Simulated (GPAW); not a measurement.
# 1T-BiSeBr monolayer in an electric field

Wanted: the out-of-plane polarisability of 1T-BiSeBr monolayer.

Main program and level: GPAW 26.7.0; GPAW, PAW setups; layer in a repeated cell with vacuum, relaxation of atoms and in-plane cell, in the first sound run; inputs show where later runs differ.

**1. Set-up**

The cell holds 3 atoms: 1 Br, 1 Bi and 1 Se. Its edges and angles: a = 4.220 Å, b = 4.220 Å, c = 21.005 Å, α = 90.0°, β = 90.0°, γ = 120.0°. Vacuum lies along c.

**2. Relaxation**

Forces are removed first; all later runs use this geometry.

The input, run.py:

```python
import json
import numpy as np
from ase import Atoms
from ase.filters import FrechetCellFilter
from ase.optimize import BFGS
from gpaw import GPAW, PW

slab = Atoms(
    ['Br', 'Bi', 'Se'],
    positions=[
        [2.11000, 1.21821, 9.00000],
        [0.00000, 0.00000, 10.56632],
        [-0.00000, 2.43642, 12.00513]],
    cell=[[4.22, 0.0, 0.0], [-2.11, 3.65463, 0.0], [0.0, 0.0, 21.0051]],
    pbc=[True, True, True])

slab.calc = GPAW(mode=PW(600), xc='PBE', kpts={'size': (9, 9, 1), 'gamma': True},
                 occupations={'name': 'fermi-dirac', 'width': 0.05}, nbands='160%',
                 convergence={'density': 1e-05}, maxiter=200,
                 symmetry={'tolerance': 1e-3}, txt='slab.txt')
result = {}
# The in-plane cell is free; stress needs a cell that repeats along all three vectors
path = []
opt = BFGS(FrechetCellFilter(slab, mask=[1, 1, 0, 0, 0, 1]), maxstep=0.2)
opt.attach(lambda: path.append((slab.get_potential_energy(), slab.positions.tolist(), slab.get_forces().tolist())))
result['relaxed'] = bool(opt.run(fmax=0.02, steps=45))
result['path'] = path
result['cell'] = slab.cell.tolist()
print('in-plane lattice', slab.cell.cellpar().round(4)[[0, 1, 5]])
energy = slab.get_potential_energy()
fermi = slab.calc.get_fermi_level()
v = slab.calc.get_electrostatic_potential().mean((0, 1)) - fermi
n = slab.calc.get_pseudo_density().mean((0, 1))
L = slab.cell[2, 2]
z = np.arange(len(v)) * L / len(v)
low, high = slab.positions[:, 2].min(), slab.positions[:, 2].max()
below, above = np.interp([low - 6.8, high + 6.8], z, v)
slopes = [np.interp(x, z, np.gradient(v, z)) for x in (low - 6.8, high + 6.8)]
eps = np.array([[slab.calc.get_eigenvalues(k, s) for k in range(len(slab.calc.get_ibz_k_points()))]
                for s in range(slab.calc.get_number_of_spins())]) - fermi
top, bottom = eps[eps < 0].max(), eps[eps > 0].min()
dipole = slab.get_dipole_moment()[2]
print(f'energy {energy:.4f} eV, Fermi level {fermi:.4f} eV, dipole {dipole:.5f} e A')
print(f'potential 6.8 A off the faces, from the Fermi level: lower {below:.4f} eV, upper {above:.4f} eV')
print(f'slope of the potential there: lower {slopes[0]:.5f}, upper {slopes[1]:.5f} eV/A')
print(f'nearest levels on the mesh: {top:.4f} and {bottom:.4f} eV')
print('magnetic moment', round(slab.get_magnetic_moment(), 3))
result.update(energy=energy, fermi=fermi, dipole=dipole, below=below, above=above, slopes=slopes, edges=[top, bottom],
              z=z.tolist(), v=v.tolist(), n=n.tolist(), positions=slab.positions.tolist(),
              forces=slab.get_forces(apply_constraint=False).tolist(), moments=slab.get_magnetic_moments().tolist())
json.dump(result, open('result.json', 'w'))
```

Command:

```
$ OMP_NUM_THREADS=1 OPENBLAS_NUM_THREADS=1 python run.py
```

The program printed:

```text
Step          Energy          fmax
BFGS:    0      -11.208635        1.580291
BFGS:    1      -11.278878        1.333582
BFGS:    2      -11.440171        0.368558
BFGS:    3      -11.448125        0.243678
BFGS:    4      -11.453509        0.298883
BFGS:    5      -11.464178        0.336991
BFGS:    6      -11.478920        0.297682
BFGS:    7      -11.491593        0.175401
BFGS:    8      -11.496927        0.071902
BFGS:    9      -11.497505        0.019838
in-plane lattice [  4.1834   4.1834 120.    ]
energy -11.4975 eV, Fermi level -2.6825 eV, dipole 0.04162 e A
potential 6.8 A off the faces, from the Fermi level: lower 5.6018 eV, upper 5.5087 eV
slope of the potential there: lower 0.02363, upper 0.02362 eV/A
nearest levels on the mesh: -0.8327 and 0.7244 eV
magnetic moment 0.0
```

Elapsed: 7.1 min, on 1 thread of Arm Neoverse V2, shared host; peak memory 0.45 GiB.

Numbers from this step:

```yaml
dipole_along_the_normal: 0.04162 e·Å
levels_nearest_the_fermi_level_on_the_mesh: -0.8327, 0.7244 eV from the Fermi level
```

The electrostatic potential energy of an electron (without an applied field's), less the Fermi level, planar mean by z:

```csv
z (Å),"electrostatic potential energy of an electron (without an applied field's), less the Fermi level, planar mean (eV)"
0.0,5.56
0.5,5.57
1.0,5.58
1.5,5.59
2.0,5.60
2.5,5.62
3.0,5.63
3.5,5.64
4.0,5.65
4.5,5.66
5.0,5.67
5.5,5.68
6.0,5.69
6.5,5.68
7.0,5.57
7.5,4.98
8.0,2.13
8.5,-6.30
9.0,-6.34
9.5,-0.588
10.0,-4.11
10.5,-13.6
11.0,-10.4
11.5,-4.33
12.0,-9.96
12.5,-6.36
13.0,2.16
13.5,4.64
14.0,5.23
14.5,5.36
15.0,5.41
15.5,5.42
16.0,5.44
16.5,5.45
17.0,5.46
17.5,5.47
18.0,5.49
18.5,5.50
19.0,5.51
19.5,5.52
20.0,5.53
20.5,5.54
```

Pseudo valence density, planar mean against z:

```csv
z (Å),"pseudo valence density, planar mean (e/Å³)"
5.5,7.5e-5
6.0,3.6e-4
6.5,0.00175
7.0,0.00847
7.5,0.0425
8.0,0.170
8.5,0.264
9.0,0.282
9.5,0.234
10.0,0.278
10.5,0.871
11.0,0.591
11.5,0.320
12.0,0.231
12.5,0.231
13.0,0.138
13.5,0.0361
14.0,0.00809
14.5,0.00185
15.0,4.3e-4
15.5,9.8e-5
16.0,2.2e-5
```

The relaxation lowered the energy of the cell by 0.289 eV (energies extrapolated to zero smearing; the optimiser's log prints free energies). The largest force left on a free atom is 0.020 eV/Å.

**3. The slab's potential**

With the geometry fixed, the planar mean of the potential gives the vacuum level on each side.

This step: GPAW, PAW setups; slab in vacuum (GPAW 26.7.0).

The cell differs from the one that the last finished run ended in (c 21.005 → 21.466 Å).

run.py, as its differences from that of step 2:

```diff
@@ -3,4 +3,2 @@
 from ase import Atoms
-from ase.filters import FrechetCellFilter
-from ase.optimize import BFGS
 from gpaw import GPAW, PW
@@ -10,21 +8,14 @@
     positions=[
-        [2.11000, 1.21821, 9.00000],
-        [0.00000, 0.00000, 10.56632],
-        [-0.00000, 2.43642, 12.00513]],
-    cell=[[4.22, 0.0, 0.0], [-2.11, 3.65463, 0.0], [0.0, 0.0, 21.0051]],
-    pbc=[True, True, True])
+        [2.09169, 1.20764, 9.00000],
+        [0.00000, -0.00000, 10.91660],
+        [0.00000, 2.41528, 12.46638]],
+    cell=[[4.18339, -0.0, 0.0], [-2.09169, 3.62292, 0.0], [0.0, 0.0, 21.4664]],
+    pbc=[True, True, False])
 
-slab.calc = GPAW(mode=PW(600), xc='PBE', kpts={'size': (9, 9, 1), 'gamma': True},
+slab.calc = GPAW(mode=PW(400), xc='PBE', kpts={'size': (9, 9, 1), 'gamma': True},
                  occupations={'name': 'fermi-dirac', 'width': 0.05}, nbands='160%',
                  convergence={'density': 1e-05}, maxiter=200,
+                 poissonsolver={'dipolelayer': 'xy'},
                  symmetry={'tolerance': 1e-3}, txt='slab.txt')
 result = {}
-# The in-plane cell is free; stress needs a cell that repeats along all three vectors
-path = []
-opt = BFGS(FrechetCellFilter(slab, mask=[1, 1, 0, 0, 0, 1]), maxstep=0.2)
-opt.attach(lambda: path.append((slab.get_potential_energy(), slab.positions.tolist(), slab.get_forces().tolist())))
-result['relaxed'] = bool(opt.run(fmax=0.02, steps=45))
-result['path'] = path
-result['cell'] = slab.cell.tolist()
-print('in-plane lattice', slab.cell.cellpar().round(4)[[0, 1, 5]])
 energy = slab.get_potential_energy()
```

The program printed:

```text
energy -11.4415 eV, Fermi level -2.7467 eV, dipole 0.03118 e A
potential 6.8 A off the faces, from the Fermi level: lower 5.7440 eV, upper 5.3734 eV
slope of the potential there: lower -0.00001, upper 0.00001 eV/A
nearest levels on the mesh: -0.8340 and 0.7265 eV
magnetic moment 0.0
```

Wall time 23 s (1 thread); peak memory 0.23 GiB.

This step gave:

* dipole along the normal: 0.03118 e·Å
* levels nearest the Fermi level on the mesh: -0.8340, 0.7265 eV from the Fermi level
* upper work function: 5.373 eV
* lower work function: 5.744 eV
* upper ionisation energy: 6.207 eV

Table of electrostatic potential energy of an electron (without an applied field's), less the Fermi level, planar mean by z:

```csv
z (Å),"electrostatic potential energy of an electron (without an applied field's), less the Fermi level, planar mean (eV)"
0.0,5.56
0.5,5.74
1.0,5.74
1.5,5.74
2.0,5.74
2.5,5.74
3.0,5.74
3.5,5.74
4.0,5.74
4.5,5.74
5.0,5.74
5.5,5.74
6.0,5.74
6.5,5.73
7.0,5.68
7.5,5.43
8.0,4.18
8.5,-1.14
9.0,-8.65
9.5,-2.81
10.0,-1.02
10.5,-8.58
11.0,-14.2
11.5,-6.41
12.0,-5.66
12.5,-11.2
13.0,-1.41
13.5,3.72
14.0,5.00
14.5,5.29
15.0,5.35
15.5,5.37
16.0,5.37
16.5,5.37
17.0,5.37
17.5,5.37
18.0,5.37
18.5,5.37
19.0,5.37
19.5,5.37
20.0,5.37
20.5,5.37
21.0,5.37
```

The pseudo valence density, planar mean by z:

z (Å), pseudo valence density, planar mean (e/Å³) and a bar from the least value:
```
     0.00      0.000 
     0.64      0.000 
     1.07      0.000 
     1.72      0.000 
     2.36      0.000 
     2.79      0.000 
     3.43      0.000 
     4.08      0.000 
     4.51      0.000 
     5.15      0.000 
     5.80      0.000 
     6.23      0.000 
     6.87      0.002 
     7.51      0.018 #
     7.94      0.071 ##
     8.59      0.261 ########
     9.23      0.280 #########
     9.66      0.253 ########
    10.30      0.289 #########
    10.95      0.972 ##############################
    11.59      0.336 ##########
    12.02      0.319 ##########
    12.67      0.204 ######
    13.31      0.125 ####
    13.74      0.039 #
    14.38      0.006 
    15.03      0.001 
    15.46      0.000 
    16.10      0.000 
    16.74      0.000 
    17.17      0.000 
    17.82      0.000 
    18.46      0.000 
    18.89      0.000 
    19.53      0.000 
    20.18      0.000 
    20.61      0.000 
    21.25      0.000
```

The layer is gapped, so the Fermi level lies somewhere inside the gap, set by smearing and numerics, and these work functions are no property of the material; the band edges below the vacuum level are. The potential is flat to 1.2e-5 eV/Å where it is read, so the vacuum is wide enough.

**4. In a field**

A uniform field along the normal polarises the slab; the atoms stay fixed, so this is the electronic response alone.

run.py, as its differences from that of step 3:

```diff
@@ -4,2 +4,3 @@
 from gpaw import GPAW, PW
+from gpaw.external import ConstantElectricField
 
@@ -18,2 +19,3 @@
                  poissonsolver={'dipolelayer': 'xy'},
+                 external=ConstantElectricField(-0.2, [0, 0, 1]),
                  symmetry={'tolerance': 1e-3}, txt='slab.txt')
```

The program printed:

```text
energy -11.4441 eV, Fermi level -2.7661 eV, dipole -0.05688 e A
potential 6.8 A off the faces, from the Fermi level: lower 5.2433 eV, upper 5.9225 eV
slope of the potential there: lower -0.00000, upper -0.00000 eV/A
nearest levels on the mesh: -0.8405 and 0.7336 eV
magnetic moment 0.0
```

Wall time 68 s (1 thread); peak memory 0.35 GiB.

Numbers from this step:

```yaml
dipole_along_the_normal: -0.05688 e·Å
levels_nearest_the_fermi_level_on_the_mesh: -0.8405, 0.7336 eV from the Fermi level
potential_below_the_slab_the_applied_field_s_own_ramp_left_out: 5.243 eV from the Fermi level
potential_above_the_slab_the_applied_field_s_own_ramp_left_out: 5.922 eV from the Fermi level
```

Table of electrostatic potential energy of an electron (without an applied field's), less the Fermi level, planar mean by z:

```csv
z (Å),"electrostatic potential energy of an electron (without an applied field's), less the Fermi level, planar mean (eV)"
0,5.58
1,5.24
2,5.24
3,5.24
4,5.24
5,5.24
6,5.24
7,5.18
8,3.73
9,-8.97
10,-1.15
11,-14.2
12,-5.41
13,-0.983
14,5.52
15,5.90
16,5.92
17,5.92
18,5.92
19,5.92
20,5.92
21,5.92
```

Force by atom:

```csv
atom,x (eV/Å),y (eV/Å),z (eV/Å),size
Br1,0.0000,0.0000,0.0567,0.0567
Bi2,0.0000,0.0000,-0.0922,0.0922
Se3,0.0000,0.0000,0.0363,0.0363
```

The dipole is now -0.0569 e Å, against 0.031 in the run without a field.

**5. In a field**

run.py, as its differences from that of step 4:

```diff
@@ -19,3 +19,3 @@
                  poissonsolver={'dipolelayer': 'xy'},
-                 external=ConstantElectricField(-0.2, [0, 0, 1]),
+                 external=ConstantElectricField(-0.1, [0, 0, 1]),
                  symmetry={'tolerance': 1e-3}, txt='slab.txt')
```

The program printed:

```text
energy -11.4406 eV, Fermi level -2.7559 eV, dipole -0.01289 e A
potential 6.8 A off the faces, from the Fermi level: lower 5.4931 eV, upper 5.6470 eV
slope of the potential there: lower -0.00000, upper -0.00000 eV/A
nearest levels on the mesh: -0.8374 and 0.7300 eV
magnetic moment 0.0
```

Wall time 68 s (1 thread); peak memory 0.35 GiB.

Numbers from this step:

| Quantity | Value |
| --- | --- |
| dipole along the normal | -0.01289 e·Å |
| levels nearest the Fermi level on the mesh | -0.8374, 0.7300 eV from the Fermi level |
| potential below the slab, the applied field's own ramp left out | 5.493 eV from the Fermi level |
| potential above the slab, the applied field's own ramp left out | 5.647 eV from the Fermi level |

Table of electrostatic potential energy of an electron (without an applied field's), less the Fermi level, planar mean by z:

```csv
z (Å),"electrostatic potential energy of an electron (without an applied field's), less the Fermi level, planar mean (eV)"
0,5.57
1,5.49
2,5.49
3,5.49
4,5.49
5,5.49
6,5.49
7,5.43
8,3.96
9,-8.81
10,-1.09
11,-14.2
12,-5.53
13,-1.20
14,5.26
15,5.63
16,5.65
17,5.65
18,5.65
19,5.65
20,5.65
21,5.65
```

Force by atom:

```csv
atom,x (eV/Å),y (eV/Å),z (eV/Å),size
Br1,0.0000,0.0000,0.0356,0.0356
Bi2,0.0000,0.0000,-0.0599,0.0599
Se3,0.0000,0.0000,0.0252,0.0252
```

The dipole is now -0.0129 e Å, against 0.031 in the run without a field.

**6. In a field**

run.py, as its differences from that of step 5:

```diff
@@ -19,3 +19,3 @@
                  poissonsolver={'dipolelayer': 'xy'},
-                 external=ConstantElectricField(-0.1, [0, 0, 1]),
+                 external=ConstantElectricField(-0.05, [0, 0, 1]),
                  symmetry={'tolerance': 1e-3}, txt='slab.txt')
```

The program printed:

```text
energy -11.4405 eV, Fermi level -2.7511 eV, dipole 0.00908 e A
potential 6.8 A off the faces, from the Fermi level: lower 5.6183 eV, upper 5.5099 eV
slope of the potential there: lower -0.00000, upper -0.00000 eV/A
nearest levels on the mesh: -0.8358 and 0.7282 eV
magnetic moment 0.0
```

The job ended after 64 s (1 thread; peak memory 0.35 GiB).

**7. Field on**

run.py, as its differences from that of step 6:

```diff
@@ -19,3 +19,3 @@
                  poissonsolver={'dipolelayer': 'xy'},
-                 external=ConstantElectricField(-0.05, [0, 0, 1]),
+                 external=ConstantElectricField(0.05, [0, 0, 1]),
                  symmetry={'tolerance': 1e-3}, txt='slab.txt')
```

The program printed:

```text
energy -11.4437 eV, Fermi level -2.7418 eV, dipole 0.05301 e A
potential 6.8 A off the faces, from the Fermi level: lower 5.8691 eV, upper 5.2363 eV
slope of the potential there: lower -0.00000, upper -0.00000 eV/A
nearest levels on the mesh: -0.8329 and 0.7241 eV
magnetic moment 0.0
```

It took 64 s on 1 thread; peak memory 0.35 GiB.

**8. Field on**

run.py, as its differences from that of step 7:

```diff
@@ -19,3 +19,3 @@
                  poissonsolver={'dipolelayer': 'xy'},
-                 external=ConstantElectricField(0.05, [0, 0, 1]),
+                 external=ConstantElectricField(0.1, [0, 0, 1]),
                  symmetry={'tolerance': 1e-3}, txt='slab.txt')
```

The program printed:

```text
energy -11.4469 eV, Fermi level -2.7378 eV, dipole 0.07495 e A
potential 6.8 A off the faces, from the Fermi level: lower 5.9953 eV, upper 5.1004 eV
slope of the potential there: lower -0.00000, upper -0.00000 eV/A
nearest levels on the mesh: -0.8310 and 0.7225 eV
magnetic moment 0.0
```

Wall time 64 s (1 thread); peak memory 0.36 GiB.

The dipole is now 0.0750 e Å, against 0.031 in the run without a field.

**9. In a field**

run.py, as its differences from that of step 8:

```diff
@@ -19,3 +19,3 @@
                  poissonsolver={'dipolelayer': 'xy'},
-                 external=ConstantElectricField(0.1, [0, 0, 1]),
+                 external=ConstantElectricField(0.2, [0, 0, 1]),
                  symmetry={'tolerance': 1e-3}, txt='slab.txt')
```

The program printed:

```text
energy -11.4565 eV, Fermi level -2.7299 eV, dipole 0.11882 e A
potential 6.8 A off the faces, from the Fermi level: lower 6.2477 eV, upper 4.8291 eV
slope of the potential there: lower -0.00000, upper -0.00000 eV/A
nearest levels on the mesh: -0.8278 and 0.7185 eV
magnetic moment 0.0
```

Run time: 64 s. Hardware: 1 thread; peak memory 0.35 GiB.

The dipole is now 0.119 e Å, against 0.031 in the run without a field.

**10. In a field**

run.py, as its differences from that of step 9:

```diff
@@ -19,3 +19,3 @@
                  poissonsolver={'dipolelayer': 'xy'},
-                 external=ConstantElectricField(0.2, [0, 0, 1]),
+                 external=ConstantElectricField(0.3, [0, 0, 1]),
                  symmetry={'tolerance': 1e-3}, txt='slab.txt')
```

The program printed:

```text
energy -11.4706 eV, Fermi level -2.7227 eV, dipole 0.16270 e A
potential 6.8 A off the faces, from the Fermi level: lower 6.5013 eV, upper 4.5588 eV
slope of the potential there: lower -0.00000, upper -0.00000 eV/A
nearest levels on the mesh: -0.8246 and 0.7143 eV
magnetic moment 0.0
```

Elapsed: 64 s, on 1 thread; peak memory 0.35 GiB.

The dipole is now 0.163 e Å, against 0.031 in the run without a field.

**11. The series**

The members are put on one axis.

This step: induced dipole against applied field (GPAW 26.7.0).

Dipole along the normal against field:

```csv
field (V/Å),dipole along the normal (e·Å)
-0.200,-0.0569
-0.100,-0.0129
-0.050,0.00908
0.000,0.0312
0.050,0.0530
0.100,0.0750
0.200,0.119
0.300,0.163
```

**12. A changed run**

One more run, with changed settings.

This step: GPAW, PAW setups; slab in vacuum (GPAW 26.7.0).

run.py, as its differences from that of step 10:

```diff
@@ -3,4 +3,3 @@
 from ase import Atoms
-from gpaw import GPAW, PW
-from gpaw.external import ConstantElectricField
+from gpaw import GPAW
 
@@ -15,7 +14,6 @@
 
-slab.calc = GPAW(mode=PW(400), xc='PBE', kpts={'size': (9, 9, 1), 'gamma': True},
+slab.calc = GPAW(mode='fd', h=0.4, xc='PBE', kpts={'size': (9, 9, 1), 'gamma': True},
                  occupations={'name': 'fermi-dirac', 'width': 0.05}, nbands='160%',
-                 convergence={'density': 1e-05}, maxiter=200,
+                 convergence={'density': 1e-05}, maxiter=75,
                  poissonsolver={'dipolelayer': 'xy'},
-                 external=ConstantElectricField(0.3, [0, 0, 1]),
                  symmetry={'tolerance': 1e-3}, txt='slab.txt')
```

The program printed:

```text
energy -7.8463 eV, Fermi level -5.4859 eV, dipole 0.03925 e A
potential 6.8 A off the faces, from the Fermi level: lower 5.7199 eV, upper 5.2520 eV
slope of the potential there: lower -0.00000, upper -0.00000 eV/A
nearest levels on the mesh: -0.8548 and 0.7377 eV
magnetic moment 0.0
```

Elapsed: 9.1 s, on 1 thread; peak memory 0.14 GiB.

The run finished. A setting was moved off its sound value on purpose, so it serves as a test and not as the result.

The fault put into the input: a grid far too coarse (mode = "fd" and h = 0.4).

The two runs compared:

```csv
quantity,this run,sound run,difference
dipole along the normal (e·Å),0.039250,0.031182,0.00807
upper work function (eV),5.2520,5.3734,-0.121
lower work function (eV),5.7199,5.7440,-0.0242
upper ionisation energy (eV),6.1068,6.2074,-0.101
```

One result that differs is the dipole along the normal, 0.0393 e·Å against 0.0312 e·Å.

**13. Summary of results**

* work function, upper and lower face (Fermi level placed in the gap by the smearing): 5.373 and 5.744 eV
* ionisation energy from the upper face (highest filled level on the mesh): 6.21 eV
* electron affinity from the upper face (lowest empty Kohn-Sham level on the mesh): 4.65 eV
* dipole along the normal: 0.0312 e Å
* induced dipole per field: 0.439 e Å per V/Å
* out-of-plane polarisability per area, α/(ε0 A): 5.24 Å

**Reading.** The field induces 0.439 e Å per V/Å, a polarisable thickness α/(ε0 A) of 5.24 Å beside 3.47 Å between the outermost nuclei. A perfect conductor would give the distance between its two image planes; a dielectric of thickness t gives t(1 - 1/ε). The two faces differ by 0.37 eV, the step that the slab's dipole makes (e p/(ε0 A) gives 0.37 eV), so the dipole layer is needed. The levels nearest the Fermi level on the mesh lie 1.56 eV apart, so the slab is gapped there: the smearing puts the Fermi level inside the gap, and from either face the ionisation energy is the work function plus 0.83 eV. Both are Kohn-Sham levels on the mesh, and semilocal gaps are too small, so the affinity tends to come out too large and the ionisation energy too small. The induced dipole is linear in the field over this range. With elements this heavy, spin-orbit coupling can move band edges by tenths of an eV. The relaxation of atoms and cell ran in a fully periodic cell without the dipole layer, so the atoms of this polar layer felt a small spurious field. The layer's cell and atoms come from the relaxation; spin-orbit coupling and temperature are left out.

[Logs are printed without paths, hosts, clocks, repeated set-up lines and the standing remarks that a program may print on its own settings, such as how far it seeks lower states.]

[Hosts, paths, dates, database ids (printed as entryN), source tags and the programs' standing remarks are cut or masked in the printed files.]
